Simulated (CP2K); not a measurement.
# Inner-shell spectrum of 3-acetylthiophene, part 3 of 3

Wanted: line positions and strengths at the C K edge of 3-acetylthiophene.

CP2K 2026.2; core excitations of 3-acetylthiophene by linear-response TDDFT with core-valence separation.

So far. Step 2 (Geometry): The optimisation converged. Bond lengths (Å): C1–C2 1.516, C2–O3 1.233, C2–C4 1.484, C4–C5 1.431, C4–C8 1.387, C5–C6 1.370, C6–S7 1.727, S7–C8 1.708, C–H 1.085 to 1.100. Step 4 (GW2X correction, C K edge): Against PBEh(45%) in aug-cc-pVDZ, the leading lines move by +6.38 eV (C1, to 291.15), +6.23 eV (C2, to 288.08), +5.33 eV (C4, to 286.74), +5.81 eV (C5, to 287.33), +5.31 eV (C6, to 287.23) and +5.16 eV (C8, to 286.58).

### Step 5. Another basis, C K edge (continued)

Level of this step: core excitations by linear-response TDDFT with core-valence separation, all-electron GAPW, PBEh(45%) (CP2K).

Against PBEh(45%) in aug-cc-pVDZ, the leading lines move by +0.04 eV (C2, to 281.89), +0.03 eV (C4, to 281.44), +0.10 eV (C5, to 281.62), -0.03 eV (C6, to 281.89) and -0.02 eV (C8, to 281.40). For C1 the rule picks another line of the list in the two runs, so no shift is given. The next line of C2 over the strength cut lies 4.70 eV higher, against 4.60.

| atom | energy (eV) | states | strength, one atom |
| --- | --- | --- | --- |
| C1 (bonded to C and 3 H) | 285.25 | 1 | 0.0211 |
|  | 285.68 | 1 | 0.0411 |
|  | 285.71 | 1 | 0.0303 |
|  | 286.13 | 1 | 0.0073 |
| C2 (bonded to 2 C and O) | 281.89 | 1 | 0.0636 |
|  | 286.59 | 1 | 0.0055 |
|  | 288.26 | 1 | 0.0035 |
|  | 288.69 | 1 | 0.0056 |
| C4 (bonded to 3 C) | 281.44 | 1 | 0.0282 |
|  | 283.94 | 1 | 0.0026 |
|  | 285.14 | 1 | 0.0322 |
|  | 285.30 | 1 | 0.0072 |
| C5 (bonded to 2 C and H) | 281.62 | 1 | 0.0505 |
|  | 285.06 | 1 | 0.0064 |
|  | 286.29 | 1 | 0.0238 |
|  | 286.56 | 1 | 0.0061 |
| C6 (bonded to C, S and H) | 281.89 | 1 | 0.0486 |
|  | 284.17 | 1 | 0.0355 |
|  | 284.31 | 1 | 0.0016 |
|  | 286.39 | 1 | 0.0232 |
| C8 (bonded to C, S and H) | 281.40 | 1 | 0.0492 |
|  | 284.57 | 1 | 0.0329 |
|  | 286.42 | 1 | 0.0240 |
|  | 287.03 | 1 | 0.0111 |

### Step 6. A changed run, C K edge

In this try the input is made faulty on purpose, to show what that does.

File run.inp:

```
&GLOBAL
  PROJECT mol
  RUN_TYPE ENERGY
  PRINT_LEVEL LOW
  PREFERRED_DIAG_LIBRARY SCALAPACK
&END GLOBAL
&FORCE_EVAL
  &DFT
    BASIS_SET_FILE_NAME EMSL_BASIS_SETS
    POTENTIAL_FILE_NAME POTENTIAL
    AUTO_BASIS RI_XAS MEDIUM
    CHARGE 0
    &MGRID
      CUTOFF 300
      REL_CUTOFF 50
      NGRIDS 5
    &END MGRID
    &QS
      METHOD GAPW
    &END QS
    &POISSON
      PERIODIC NONE
      PSOLVER WAVELET
    &END POISSON
    &SCF
      SCF_GUESS RESTART
      EPS_SCF 1.0E-07
      MAX_SCF 60
    &END SCF
    &XC
      &XC_FUNCTIONAL
        &HYB_GGA_XC_PBEH
          _BETA 0.45
        &END HYB_GGA_XC_PBEH
      &END XC_FUNCTIONAL
      &HF
        FRACTION 0.45
        &MEMORY
          MAX_MEMORY 4800
        &END MEMORY
      &END HF
    &END XC
    &XAS_TDP
      &DONOR_STATES
        DEFINE_EXCITED BY_INDEX
        ATOM_LIST 1 2 4 5 6 8
        STATE_TYPES 1s 1s 1s 1s 1s 1s
        N_SEARCH 12
        LOCALIZE
      &END DONOR_STATES
      TAMM_DANCOFF T
      N_EXCITED 2
      GRID C 150 200
      &KERNEL
        RI_REGION 3
        &XC_FUNCTIONAL
          &HYB_GGA_XC_PBEH
            _BETA 0.45
          &END HYB_GGA_XC_PBEH
        &END XC_FUNCTIONAL
        &EXACT_EXCHANGE
          FRACTION 0.45
        &END EXACT_EXCHANGE
      &END KERNEL
    &END XAS_TDP
    &LOCALIZE
    &END LOCALIZE
  &END DFT
  &SUBSYS
    &CELL
      ABC 15 15 15
      PERIODIC NONE
    &END CELL
    &TOPOLOGY
      &CENTER_COORDINATES
      &END CENTER_COORDINATES
    &END TOPOLOGY
    &COORD
      C    -2.257364    0.215288   -0.154314
      C    -1.084276   -0.638327    0.286224
      O    -1.261777   -1.738771    0.814107
      C     0.288501   -0.118932    0.065915
      C     1.463499   -0.840100    0.450141
      C     2.618905   -0.170061    0.143515
      S     2.288342    1.345228   -0.615179
      C     0.600730    1.095008   -0.527820
      H    -3.188180   -0.306386    0.087345
      H    -2.215209    0.406975   -1.236328
      H    -2.241037    1.191327    0.351825
      H     1.421049   -1.812952    0.933180
      H     3.646507   -0.474562    0.316972
      H    -0.079690    1.846267   -0.915583
    &END COORD
    &KIND C
      BASIS_SET aug-cc-pVDZ
      POTENTIAL ALL
    &END KIND
    &KIND O
      BASIS_SET aug-cc-pVDZ
      POTENTIAL ALL
    &END KIND
    &KIND S
      BASIS_SET aug-cc-pVDZ
      POTENTIAL ALL
    &END KIND
    &KIND H
      BASIS_SET aug-cc-pVDZ
      POTENTIAL ALL
    &END KIND
  &END SUBSYS
&END FORCE_EVAL
```

The run is started by

```sh
OMP_NUM_THREADS=2 cp2k.psmp -i run.inp -o run.out
```

Numbers of over 12 decimals in the logs are rounded to 6 here.

Output:

```text
 [... SCF ...]
 Total energy:                                              -705.253306
 [...]
  # Start of calculations for donor state of type 1s for atom   5 of kind C
    The following localized MO(s) have been associated with the donor state(s)
    based on the overlap with the components of a minimal STO basis:
                                             Spin   MO index     overlap(sum)
                                                1          7          0.97199
[...]
Mulliken population analysis retricted to the associated MO(s) yields:
                                                  Spin  MO index     charge
                                                     1         3      0.993
    Calculations done:
    First singlet XAS excitation energy (eV):                281.852490
  !===========================================================================!
  !     End of TDDFPT driven X-rays absorption spectroscopy calculations      !
  !===========================================================================!
 ENERGY| Total FORCE_EVAL ( QS ) energy [hartree]           -705.253306
```

It took 59 s on 2 threads of Arm Neoverse V2, shared host; peak memory 3.4 GiB; 1.8 min of CPU time.

The input has a fault: far too few excited states. Against PBEh(45%) in aug-cc-pVDZ, the leading lines stay where they were. For C1 the rule picks another line of the list in the two runs, so no shift is given.

```csv
atom,energy (eV),states,"strength, one atom"
C1 (bonded to C and 3 H),283.92,1,0.0063
C2 (bonded to 2 C and O),281.85,1,0.0643
,286.45,1,0.0048
C4 (bonded to 3 C),281.41,1,0.0289
,283.75,1,0.0027
C5 (bonded to 2 C and H),281.52,1,0.0517
"C6 (bonded to C, S and H)",281.92,1,0.0498
"C8 (bonded to C, S and H)",281.42,1,0.0502
,284.68,1,0.0307
```

### Step 7. The C K edge level by level

```csv
level,exact exchange (%),C1 (eV),C2 (eV),C4 (eV),C5 (eV),C6 (eV),C8 (eV)
PBEh(45%),45,284.77*,281.85,281.41,281.52,281.92,281.42
PBEh(45%) + GW2X,45,291.15*,288.08,286.74,287.33,287.23,286.58
```

Leading lines; a star marks one with a weaker line over the strength cut below it.

### Step 8. Results

| Item | Value |
| --- | --- |
| C 1s ionisation energy, PBEh(45%) + GW2X | C1 292.50, C2 294.93, C4 291.97, C5 292.26, C6 292.42 and C8 292.56 eV |
| C K edge, leading lines, PBEh(45%) + GW2X | C1 291.15 eV, C2 288.08 eV, C4 286.74 eV, C5 287.33 eV, C6 287.23 eV and C8 286.58 eV |

What this shows: At PBEh(45%) + GW2X the leading lines run from C8 (bonded to C, S and H) to C1 (bonded to C and 3 H) over 4.57 eV. Not shown: BHandHLYP at the C K edge, which gave a spurious low root or one that runs against the share of exact exchange. Lines are vertical, at one geometry, with no vibrational structure. GW2X ionisation energies and lines can be off by 1 to 2 eV either way, and a good line position may hide errors that cancel. These values hold no scalar relativity, about 0.1 eV for C 1s. Rydberg lines, and the discretised continuum above threshold, depend on the basis and the box.

[Banner, clock and machine lines of the logs are left out without a mark of their own.]

[Logs are printed without paths, hosts, clocks, repeated set-up lines and the standing remarks that a program may print on its own settings, such as how far it seeks lower states.]

[Hosts, paths, dates, database ids (printed as entryN), source tags and the programs' standing remarks are cut or masked in the printed files.]
